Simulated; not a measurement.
# Simulated STM of honeycomb BAs on Al(111)

What would an STM show on honeycomb BAs on Al(111) at several biases?

Calculated with an electronic-structure code; plane-wave DFT, PBE-D3(BJ), built-in PAW, in the first sound run; inputs show where later runs differ.

## 1. Starting point

The cell holds 22 atoms: 16 Al, 3 As and 3 B. Cell: a = 5.872 Å, b = 5.872 Å, c = 27.015 Å, α = 90.0°, β = 90.0°, γ = 120.0°. Vacuum lies along c.

## 2. Relaxation

The structure is relaxed first, because levels and dipoles at a surface follow the positions of the outer atoms.

input.yaml reads:

```yaml
crystal:
  lattice:
    - [5.8716522377, 0.0, 0.0]
    - [-2.9358261188, 5.085, 0.0]
    - [0.0, 0.0, 27.0148057707]
  atoms:
    - { symbol: Al, position: [0.0, 0.0, 0.314642277] }
    - { symbol: Al, position: [0.0, 0.5, 0.314642277] }
    - { symbol: Al, position: [0.5, 0.0, 0.314642277] }
    - { symbol: Al, position: [0.5, 0.5, 0.314642277] }
    - { symbol: Al, position: [0.33333333, 0.16666667, 0.4011973539] }
    - { symbol: Al, position: [0.33333333, 0.66666667, 0.4011973539] }
    - { symbol: Al, position: [0.83333333, 0.16666667, 0.4011973539] }
    - { symbol: Al, position: [0.83333333, 0.66666667, 0.4011973539] }
    - { symbol: Al, position: [0.16666667, 0.33333333, 0.4877524307] }
    - { symbol: Al, position: [0.16666667, 0.83333333, 0.4877524307] }
    - { symbol: Al, position: [0.66666667, 0.33333333, 0.4877524307] }
    - { symbol: Al, position: [0.66666667, 0.83333333, 0.4877524307] }
    - { symbol: Al, position: [0.0, 0.0, 0.5743075076] }
    - { symbol: Al, position: [0.0, 0.5, 0.5743075076] }
    - { symbol: Al, position: [0.5, 0.0, 0.5743075076] }
    - { symbol: Al, position: [0.5, 0.5, 0.5743075076] }
    - { symbol: As, position: [0.5, 0.5, 0.685357723] }
    - { symbol: As, position: [0.83333333, 0.16666667, 0.685357723] }
    - { symbol: As, position: [0.16666667, 0.83333334, 0.685357723] }
    - { symbol: B, position: [0.5, 0.83333334, 0.685357723] }
    - { symbol: B, position: [0.83333333, 0.5, 0.685357723] }
    - { symbol: B, position: [0.16666667, 0.16666667, 0.685357723] }
kpoints:
  mp_grid: { grid: [6, 6, 1] }
hamiltonian:
  xc: pbe
  dispersion: d3bj
scf:
  occupations: { method: fermi_dirac, width: 0.1 }
  convergence: { dr2_threshold: 1.0e-08 }
efield:
  axis: 3
  dipole_correction: true
  ramp_position: 0.97
  ramp_width: 0.06
relax:
  f_tol: 0.015
  max_steps: 90
  constraints: [{ sites: [0, 1, 2, 3, 4, 5, 6, 7] }]
output:
  write_potential: true
  write_density: true
  volumetric_format: npy
```

The run is started by

```bash
$ dft run input.yaml --threads 4 --pin off --max-ram 6144MiB --backend cpu --events-out ev --progress --plain --runs-dir out
```

Numbers of over 12 decimals in the logs are rounded to 6 here.

Output:

```text
Engine: dft, aarch64-unknown-linux-gnu
Pseudopotentials: kind: paw
Pseudopotential: Al, paw, valence charge 3, recommended cutoff 420 eV (normal), Al.paw
Pseudopotential: As, paw, valence charge 15, recommended cutoff 420 eV (normal), As.paw
Pseudopotential: B, paw, valence charge 3, recommended cutoff 420 eV (normal), B.paw
Functional definition: PBE
  parameter kappa = 0.804
  parameter beta = 0.066725
  exchange = pbe_x(kappa = kappa, mu = beta*pi^2/3)
  correlation = pbe_c(beta = beta)
Crystal: 22 atoms, lattice volume = 806.591 Å³
Basis set: ecut = 420 eV, 15691 PW (Γ), exchange–correlation on 80×80×384 points (8 copies of the dense FFT grid, shifted against one another)
Bands: 73, of which v1, the nominal top of the filled ones, is band 51 counted from 1 (50 counted from 0)
Symmetry: 3 space group operations
Space group: P3 (ITA 143), of the structure as read, at distance tolerance 9.3e-5 Å
k-points: 8 of 36 (time reversal used)
Non-local potential: Al, projectors of the file, l = 0: 2, l = 1: 2, l = 2: 1
Non-local potential: As, projectors of the file, l = 0: 2, l = 1: 2, l = 2: 3, l = 3: 1
Non-local potential: B, projectors of the file, l = 0: 2, l = 1: 2, l = 2: 1
PAW form: soft (Blöchl's): semilocal exchange-correlation on the pseudo side does not see the compensation charge
PAW one-centre angular grid: Al, 110 points (default); XC on 64 Gauss nodes
PAW one-centre angular grid: As, 590 points (default); XC on 64 Gauss nodes
PAW one-centre angular grid: B, 110 points (default); XC on 64 Gauss nodes
Initial density: superposition of atomic densities (neutral atoms: chi_scale 0, normalization atom), corrected by the library's trained network
Initial wavefunctions: pseudopotential atomic-orbital guess
Functional: x = pbe(κ = 0.804, μ = 0.219515), c = pbe(β = 0.066725)
SCF iter   1: F=—  HF=-23636.670469 eV  |F-HF|=—  |Δ(HF+E_count)|=         —  Δρ=2.45e-3  dr2=1.45e0  ethr=1.77e-3  p=-0.068 e·Å  D=-1.53e-2 V/Å  ΔV_dip=0.41 eV  dr2_dipole=6.81e-1  V_vac-E_F(+/−)=4.26/3.84 eV  ⟨swp⟩=8.9  Hψ=2962  notcnv=0  defer=8
efield: sawtooth ramp at fractional position 0.9700 (set: `efield.ramp_position`, or a place that a band, a saddle search or an elastic batch's reference lends), width 0.0600; the density the first Hamiltonian is built on has a dipole p = -0.068 e·Å; the dipole correction subtracts the counter field D = -1.53e-2 V/Å, which shifts the + side's vacuum level by +0.41 eV against the − side's; the planar-averaged density in the ramp window peaks in size at 3.9e-5 e/Å³
preconditioner: auto → LDOS  [metal: Δε(μ)=0.086 eV  Ē_g=7.203 eV  σ=0.100 eV  W_gap=0.20  n_scr=94 (ndim 8)  ℏωp=11.1 eV  f_vac=0.469  D(μ)=7.86/eV (n_scr^D=40)  β→1.0]
SCF iter   2: F=—  HF=-23636.630437 eV  |F-HF|=—  |Δ(HF+E_count)|=   4.00e-2  Δρ=8.57e-4  dr2=2.07e-2  ethr=1.42e-3  p=-0.037 e·Å  D=-8.24e-3 V/Å  ΔV_dip=0.22 eV  dr2_dipole=1.59e-3  V_vac-E_F(+/−)=4.21/3.99 eV  ⟨swp⟩=3.8  Hψ=906  notcnv=0  defer=17
SCF iter   3: F=—  HF=-23636.629990 eV  |F-HF|=—  |Δ(HF+E_count)|=   4.47e-4  Δρ=2.56e-4  dr2=3.40e-3  ethr=2.03e-5  p=-0.035 e·Å  D=-7.92e-3 V/Å  ΔV_dip=0.21 eV  dr2_dipole=5.51e-4  V_vac-E_F(+/−)=4.17/3.96 eV  ⟨swp⟩=4.2  Hψ=1026  notcnv=0  defer=16
SCF iter   4: F=—  HF=-23636.629748 eV  |F-HF|=—  |Δ(HF+E_count)|=   2.42e-4  Δρ=5.13e-5  dr2=8.13e-5  ethr=3.33e-6  p=-0.036 e·Å  D=-8.07e-3 V/Å  ΔV_dip=0.22 eV  dr2_dipole=2.50e-5  V_vac-E_F(+/−)=4.17/3.95 eV  ⟨swp⟩=2.6  Hψ=858  notcnv=0  defer=15
SCF iter   5: F=—  HF=-23636.629604 eV  |F-HF|=—  |Δ(HF+E_count)|=   1.44e-4  Δρ=1.77e-5  dr2=3.90e-6  ethr=7.97e-8  p=-0.036 e·Å  D=-8.08e-3 V/Å  ΔV_dip=0.22 eV  dr2_dipole=6.29e-8  V_vac-E_F(+/−)=4.16/3.94 eV  ⟨swp⟩=2.4  Hψ=913  notcnv=0  defer=15
SCF iter   6: F=—  HF=-23636.629699 eV  |F-HF|=—  |Δ(HF+E_count)|=   9.53e-5  Δρ=5.08e-6  dr2=4.27e-7  ethr=3.82e-9  p=-0.036 e·Å  D=-8.07e-3 V/Å  ΔV_dip=0.22 eV  dr2_dipole=9.14e-8  V_vac-E_F(+/−)=4.16/3.94 eV  ⟨swp⟩=3.0  Hψ=987  notcnv=0  defer=13
SCF iter   7: F=—  HF=-23636.629700 eV  |F-HF|=—  |Δ(HF+E_count)|=   2.95e-7  Δρ=1.67e-6  dr2=4.36e-8  ethr=4.19e-10  p=-0.036 e·Å  D=-8.09e-3 V/Å  ΔV_dip=0.22 eV  dr2_dipole=5.73e-9  V_vac-E_F(+/−)=4.16/3.94 eV  ⟨swp⟩=2.0  Hψ=988  notcnv=0  defer=13
SCF iter   8: F=-23636.629700 eV  HF=-23636.629700 eV  |F-HF|=7.55e-9  |Δ(HF+E_count)|=   6.60e-8  Δρ=4.38e-7  dr2=3.38e-9  ethr=9.80e-12  p=-0.036 e·Å  D=-8.09e-3 V/Å  ΔV_dip=0.22 eV  dr2_dipole=3.02e-10  V_vac-E_F(+/−)=4.16/3.94 eV  ⟨swp⟩=9.9  Hψ=3710  notcnv=0
SCF 1 converged in 8 iterations: F = -23636.629700 eV  dr2 = 3.38e-9
  greatest PAW one-centre occupation: 0.999 electrons in one spin orbital (limit 2), on the As atom at site 17 (counted from 0), in its partial waves of l = 2
relax step   1: F+E_penalty+E_count = -23636.62969971 eV  Δ(F+E_penalty+E_count) = +0.000e0 eV  max|allowed force component| = 3.635e-1 eV/Å  Δτ_max = 0.0000 Å  (8 SCF iters, accepted)
Initial density: handed on by an earlier stage of this run
Initial wavefunctions: those handed on with the density
iter 1 solved again at ethr=4.07e-4 eV; its pass at ethr=3.10e-3 eV (dr2=4.15e-1 eV) is discarded
SCF iter   1: F=—  HF=-23636.885812 eV  |F-HF|=—  |Δ(HF+E_count)|=         —  Δρ=5.43e-3  dr2=4.22e-1  ethr=4.07e-4  p=-0.036 e·Å  D=-8.10e-3 V/Å  ΔV_dip=0.22 eV  dr2_dipole=5.37e-2  V_vac-E_F(+/−)=4.19/3.97 eV  ⟨swp⟩=1.5  Hψ=2268  notcnv=0  defer=15
efield: sawtooth ramp at fractional position 0.9700 (set: `efield.ramp_position`, or a place that a band, a saddle search or an elastic batch's reference lends), width 0.0600; the density the first Hamiltonian is built on has a dipole p = -0.036 e·Å; the dipole correction subtracts the counter field D = -8.10e-3 V/Å, which shifts the + side's vacuum level by +0.22 eV against the − side's; the planar-averaged density in the ramp window peaks in size at 2.3e-7 e/Å³
preconditioner: auto → LDOS  [metal: Δε(μ)=0.121 eV  Ē_g=7.261 eV  σ=0.100 eV  W_gap=0.29  n_scr=94 (ndim 8)  ℏωp=11.1 eV  f_vac=0.474  D(μ)=7.80/eV (n_scr^D=40)  β→1.0]
SCF iter   2: F=—  HF=-23636.846677 eV  |F-HF|=—  |Δ(HF+E_count)|=   3.91e-2  Δρ=2.51e-3  dr2=1.49e-1  ethr=4.07e-4  p=-0.010 e·Å  D=-2.22e-3 V/Å  ΔV_dip=0.06 eV  dr2_dipole=3.78e-5  V_vac-E_F(+/−)=4.03/3.97 eV  ⟨swp⟩=3.8  Hψ=1096  notcnv=0  defer=15
SCF iter   3: F=—  HF=-23636.819199 eV  |F-HF|=—  |Δ(HF+E_count)|=   2.75e-2  Δρ=4.99e-4  dr2=7.25e-3  ethr=1.46e-4  p=-0.035 e·Å  D=-7.87e-3 V/Å  ΔV_dip=0.21 eV  dr2_dipole=2.11e-3  V_vac-E_F(+/−)=4.19/3.97 eV  ⟨swp⟩=2.8  Hψ=990  notcnv=0  defer=15
[...]
efield: sawtooth ramp at fractional position 0.9700 (set: `efield.ramp_position`, or a place that a band, a saddle search or an elastic batch's reference lends), width 0.0600; the density the first Hamiltonian is built on has a dipole p = -0.091 e·Å; the dipole correction subtracts the counter field D = -2.04e-2 V/Å, which shifts the + side's vacuum level by +0.55 eV against the − side's; the planar-averaged density in the ramp window peaks in size at 1.2e-7 e/Å³
preconditioner: auto → LDOS  [metal: Δε(μ)=0.058 eV  Ē_g=7.244 eV  σ=0.100 eV  W_gap=0.14  n_scr=94 (ndim 8)  ℏωp=11.1 eV  f_vac=0.492  D(μ)=7.35/eV (n_scr^D=28)  β→1.0]
SCF iter   2: F=—  HF=-23638.091844 eV  |F-HF|=—  |Δ(HF+E_count)|=   4.19e-4  Δρ=1.08e-4  dr2=4.43e-4  ethr=7.22e-6  p=-0.095 e·Å  D=-2.12e-2 V/Å  ΔV_dip=0.57 eV  dr2_dipole=1.67e-8  V_vac-E_F(+/−)=4.65/4.08 eV  ⟨swp⟩=2.1  Hψ=772  notcnv=0  defer=25
SCF iter   3: F=—  HF=-23638.091783 eV  |F-HF|=—  |Δ(HF+E_count)|=   6.02e-5  Δρ=4.09e-5  dr2=5.17e-5  ethr=4.34e-7  p=-0.093 e·Å  D=-2.09e-2 V/Å  ΔV_dip=0.56 eV  dr2_dipole=4.60e-6  V_vac-E_F(+/−)=4.64/4.08 eV  ⟨swp⟩=2.5  Hψ=1086  notcnv=0  defer=25
SCF iter   4: F=—  HF=-23638.091848 eV  |F-HF|=—  |Δ(HF+E_count)|=   6.47e-5  Δρ=7.65e-6  dr2=2.30e-6  ethr=5.07e-8  p=-0.093 e·Å  D=-2.09e-2 V/Å  ΔV_dip=0.57 eV  dr2_dipole=1.98e-7  V_vac-E_F(+/−)=4.64/4.08 eV  ⟨swp⟩=2.0  Hψ=899  notcnv=0  defer=25
SCF iter   5: F=—  HF=-23638.091943 eV  |F-HF|=—  |Δ(HF+E_count)|=   9.52e-5  Δρ=1.96e-6  dr2=3.39e-8  ethr=2.26e-9  p=-0.093 e·Å  D=-2.09e-2 V/Å  ΔV_dip=0.57 eV  dr2_dipole=4.81e-10  V_vac-E_F(+/−)=4.64/4.08 eV  ⟨swp⟩=2.1  Hψ=978  notcnv=0  defer=25
SCF iter   6: F=-23638.091943 eV  HF=-23638.091943 eV  |F-HF|=1.85e-8  |Δ(HF+E_count)|=   9.93e-8  Δρ=6.72e-7  dr2=5.13e-9  ethr=9.80e-12  p=-0.093 e·Å  D=-2.09e-2 V/Å  ΔV_dip=0.57 eV  dr2_dipole=4.96e-10  V_vac-E_F(+/−)=4.64/4.08 eV  ⟨swp⟩=10.4  Hψ=4006  notcnv=0
SCF 12 converged in 6 iterations: F = -23638.091943 eV  dr2 = 5.13e-9
relax step  12: F+E_penalty+E_count = -23638.09194335 eV  Δ(F+E_penalty+E_count) = -2.325e-3 eV  max|allowed force component| = 7.030e-3 eV/Å  Δτ_max = 0.0280 Å  (6 SCF iters, accepted)
NSCF: frozen V_eff on 8 k-points
the band table was solved once a step of the walk had ended and its energy, with any forces and stress, was formed, with the checks that follow a solve (3697 applications of the Hamiltonian). They found nothing against the state; the energy, forces and stress were not computed again (output.eigenvalues in the input reference)
WARN: The output density's exchange-correlation potential varies sharply where the density is thin. Do not read a vacuum level from v_tot or v_xc, or from such a field of the output density. On a cell that repeats whose density bears no net charge and no dipole along the vacuum's axis use v_es (v_loc + v_h of the components); under efield.dipole_correction with no amplitude use v_es + v_field, which holds any externa [...]
SCF converged after 6 iterations
Free energy (F): -23638.091943 eV
Harris-Foulkes:  -23638.091943 eV  (|F-HF|=1.85e-8)
Internal energy: -23637.850267 eV  (E = F + TS)
E sigma→0 (E₀):  -23637.971105 eV
Entropy (-TS):   -0.241676 eV (-10.985 meV/atom)
Fermi energy:    1.245922 eV
Dipole field:    D = -0.020933 V/Å  (p = -0.093308 e·Å, saw-weighted, corrected)
Work function:   Φ+ = 4.6413 eV   Φ− = 4.0758 eV
Levels:          The Fermi level and band energies are counted from a zero that moves with the ramp; work functions are not
--- Per-component energies (eV) ---
  E_band       = -1286.346710
  E_kinetic    = 798.601238
  E_local      = -55613.890262  (includes V_loc(G=0)·N_el)
  E_nonlocal   = -1809.050207
  E_hartree    = 27754.308669
  E_xc         = -959.841091
  E_vxc        = -802.285885  (∫ρ·V_xc dr)
  E_paw        = -13218.945173  (= ΣΔE_a)
  E_vpaw       = 628.360466  (= ΣTr[D̂ρ^β])
  E_aug_tail   = -0.000014  (compensation charges beyond the density's cutoff)
  E_efield     = 0.000977  (sawtooth field / dipole correction)
  E_vefield    = 3.307256  (∫n·V_field dr)
  E_ewald      = 19416.785289
  E_disp       = -5.819692  (pairwise vdW)
  E_smearing   = -0.241676  (= −TS)
  E_closure    = -0.000000  (closes the sum)
  Σ components = -23638.091943   (vs F -23638.091943, Δ=0.00e0)
--- Forces (eV/Å), atoms counted from 1 ---
  atom   1  Al     0.01486710    -0.02250514     0.18756928
  atom   2  Al     0.01205648     0.02412785     0.18756928
  atom   3  Al    -0.02692357    -0.00162271     0.18756928
  atom   4  Al     0.00000000    -0.00000000     0.19237339
  atom   5  Al    -0.00025530     0.01509225    -0.23445452
  atom   6  Al     0.01319793    -0.00732503    -0.23445452
  atom   7  Al    -0.00000000    -0.00000000    -0.03786892
  atom   8  Al    -0.01294262    -0.00776722    -0.23445452
  atom   9  Al    -0.00167979     0.00471280    -0.00229015
  atom  10  Al     0.00000000    -0.00000000    -0.00512164
  atom  11  Al    -0.00324151    -0.00381114    -0.00229015
  atom  12  Al     0.00492130    -0.00090166    -0.00229015
  atom  13  Al    -0.00377519     0.00285007    -0.00529766
  atom  14  Al    -0.00058064    -0.00469444    -0.00529766
  atom  15  Al     0.00435583     0.00184437    -0.00529766
  atom  16  Al     0.00000000     0.00000000    -0.00455448
  atom  17  As     0.00000000     0.00000000     0.00703049
  atom  18  As    -0.00000000    -0.00000000    -0.00514202
  atom  19  As     0.00000000     0.00000000     0.00126866
  atom  20  B      0.00542786    -0.00102891     0.00515094
  atom  21  B     -0.00360500    -0.00418621     0.00515094
  atom  22  B     -0.00182287     0.00521512     0.00515094
  max |Σ_I F_I| component: 1.92e-5 eV/Å
--- Band table (eV; the first three rows and the last of 8) ---
  k-point 0: bands = [... 47 lower, 0.1044, 0.1044, 0.1590, 0.4276, 0.4276, 1.5024, 1.5024, 1.7976, ... 18 higher]
  k-point 1: bands = [... 47 lower, -0.1180, 0.0673, 0.2328, 0.6836, 0.9393, 1.1924, 1.4047, 1.8899, ... 18 higher]
  k-point 2: bands = [... 47 lower, 0.4616, 0.6584, 1.0460, 1.3022, 1.4952, 1.6670, 1.8106, 2.0259, ... 18 higher]
  k-point 7: bands = [... 47 lower, 0.4869, 1.0713, 1.2795, 1.3133, 1.9587, 2.0258, 2.2693, 3.0166, ... 18 higher]
--- Relaxed structure (12 steps of the walk, 11 accepted, 0 SCFs on fresh bases) ---
  F+E_penalty+E_count = -23638.09194335 eV   max|allowed force component| = 7.030e-3 eV/Å
  atoms:
    - { symbol: Al, position: [0.0, -4.0371746312406574e-17, 0.314642277] }
    - { symbol: Al, position: [0.0, 0.500000, 0.314642277] }
    - { symbol: Al, position: [0.5, -4.0371746312002677e-17, 0.314642277] }
    - { symbol: Al, position: [0.5, 0.500000, 0.314642277] }
    - { symbol: Al, position: [0.333333, 0.166667, 0.4011973539] }
    - { symbol: Al, position: [0.333333, 0.666667, 0.4011973539] }
    - { symbol: Al, position: [0.833333, 0.166667, 0.4011973539] }
    - { symbol: Al, position: [0.833333, 0.666667, 0.4011973539] }
    - { symbol: Al, position: [0.172037, 0.341368, 0.483677] }
    - { symbol: Al, position: [0.166667, 0.833333, 0.483368] }
    - { symbol: Al, position: [0.658632, 0.330670, 0.483677] }
    - { symbol: Al, position: [0.669330, 0.827963, 0.483677] }
    - { symbol: Al, position: [0.019640, 0.018965, 0.563476] }
    - { symbol: Al, position: [-0.018965, 0.500675, 0.563476] }
    - { symbol: Al, position: [0.499325, -0.019640, 0.563476] }
    - { symbol: Al, position: [0.5, 0.500000, 0.574094] }
    - { symbol: As, position: [0.5, 0.500000, 0.669218] }
    - { symbol: As, position: [0.833333, 0.166667, 0.660416] }
    - { symbol: As, position: [0.166667, 0.833333, 0.664856] }
    - { symbol: B, position: [0.494534, 0.825812, 0.637864] }
    - { symbol: B, position: [0.831278, 0.505466, 0.637864] }
    - { symbol: B, position: [0.174188, 0.168722, 0.637864] }
```

Wall time 2.5 min (4 threads of Arm Neoverse V1, shared host); peak memory 1.6 GiB.

Relaxation path:

```csv
step,energy less that of the first step (eV),largest force component (eV/Å)
1,0.0000,0.3635
2,-0.1887,0.3911
3,-0.3667,0.3275
4,-0.6322,0.3957
5,-0.9271,0.3354
6,-1.0930,0.2859
7,-1.2495,0.2139
8,-1.3595,0.4220
9,-1.4409,0.3216
10,-1.4342,0.5162
11,-1.4599,0.0999
12,-1.4622,0.0070
```

Relaxation step 10 was tried and not accepted.

The run keeps the 3 symmetry operations that it works with, so distortions that break them were not tested.

The atoms that moved most (Å):

```csv
atom,dx,dy,dz,length
B20,-0.010,-0.038,-1.283,1.284
B21,-0.028,0.028,-1.283,1.284
B22,0.038,0.010,-1.283,1.284
As18,0.000,0.000,-0.674,0.674
As19,0.000,0.000,-0.554,0.554
As17,0.000,0.000,-0.436,0.436
Al14,-0.113,0.003,-0.293,0.314
Al15,0.054,-0.100,-0.293,0.314
```

This step gave:

- energy at zero smearing: -23637.9711 eV
- work function, upper face: 4.641 eV
- work function, lower face: 4.076 eV
- dipole along the normal: -0.09331 e·Å
- step between the vacuum levels: 0.5655 eV

The relaxation took 12 steps and lowered the energy by 1.5 eV; the largest force on the free atoms ends at 0.0070 eV/Å.

The work function of the upper face is 4.64 eV.

(Continued in part 2 of 3.)

[Logs are printed without paths, hosts, clocks, repeated set-up lines and the standing remarks that a program may print on its own settings, such as how far it seeks lower states.]

[Hosts, paths, dates, database ids (printed as entryN), source tags and the programs' standing remarks are cut or masked in the printed files.]
